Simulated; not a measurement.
# 1T-VSSe bilayer, like faces together: dipole of the cell against applied field, fitted and tested on a withheld row

System: 1T-VSSe bilayer, like faces together, 2 Se, 2 V and 2 S in the cell. Cell as run: a = 3.204, b = 3.204, c = 26.907 Å, angles 90.0, 90.0, 120.0°, 6 atoms. From the study “1T-VSSe bilayer (like faces together) in a perpendicular field”.

Method: plane-wave DFT, PBE-D3(BJ), built-in PAW; response to a field along the normal, atoms held. The program's warnings: xc potential rough in thin density. There is no gap over 0.03 eV, with or without the field. The first relaxation ran with spin and lost its moment, and the later runs have none; other magnetic states were not tried. Spin-orbit coupling is left out.

Results; the value marked ? is withheld:

| applied field (V/Å) | dipole of the cell (e·Å) |
| --- | --- |
| -0.25 | -0.1385 |
| -0.03 | -0.0173 |
| 0 | -0.0007 |
| 0.03 | 0.0158 |
| 0.15 | 0.0819 |
| 0.25 | ? |

**Question.** What dipole of the cell should the row at applied field = 0.25 V/Å hold? Fit a suitable law to the other rows.

**Law.** In a weak field the induced dipole is proportional to the field, so the points should lie on a straight line whose intercept is the permanent dipole. In symbols, p = c0 + c1 F, with dipole of the cell in e·Å.

**Fit.** Least squares on 5 rows: the means are -0.02 for F and -0.01176 for the value; the sums about the means are Sxx = 0.0848 and Sxy = 0.046727. So c1 = Sxy/Sxx = 0.551026 and c0 = -0.01176 − c1 × (-0.02) = -7.3948e-4.

| applied field (V/Å) | computed | fit | computed − fit |
| --- | --- | --- | --- |
| -0.25 | -0.1385 | -0.13850 | 0.00000 |
| -0.03 | -0.0173 | -0.01727 | -0.00003 |
| 0 | -0.0007 | -0.00074 | 0.00004 |
| 0.03 | 0.0158 | 0.01579 | 0.00001 |
| 0.15 | 0.0819 | 0.08191 | -0.00001 |

The slope, 0.551 e Å²/V, is the response of the cell; times 14.40 eV Å it is a polarisability volume α of 7.93 Å³. Over the cell's area of 8.889 Å², 4πα/A = 11.2 Å, which in a slab model is d (1 − 1/ε).

**Prediction.** At applied field = 0.25 V/Å the law predicts 0.13702 e·Å. The computed value is 0.1370 e·Å, within one unit of its last digit of the prediction. The row lies beyond the fitted rows, so this is an extrapolation. The miss is of the size of the rounding of the printed values.

Wall times in the study that this comes from, which may hold more runs than are used here (PBE-D3(BJ), VSeS, 6 atoms, k-mesh 18×18×1, cutoff 420 eV), all on 4 threads of Intel Xeon 6975P-C (Granite Rapids), shared host:

| run | runs | wall time |
| --- | --- | --- |
| SCF, bands and DOS | 2 | 18 s each |
| SCF and bands | 4 | 8 to 8.4 s each |

[Hosts, paths, dates, database ids (printed as entryN), source tags and the programs' standing remarks are cut or masked in the printed files.]

[Maps of the electrostatic potential energy from the program leave out the sawtooth potential of an applied field or a dipole correction, so their vacuum need not be flat; planar profiles and work functions include it.]
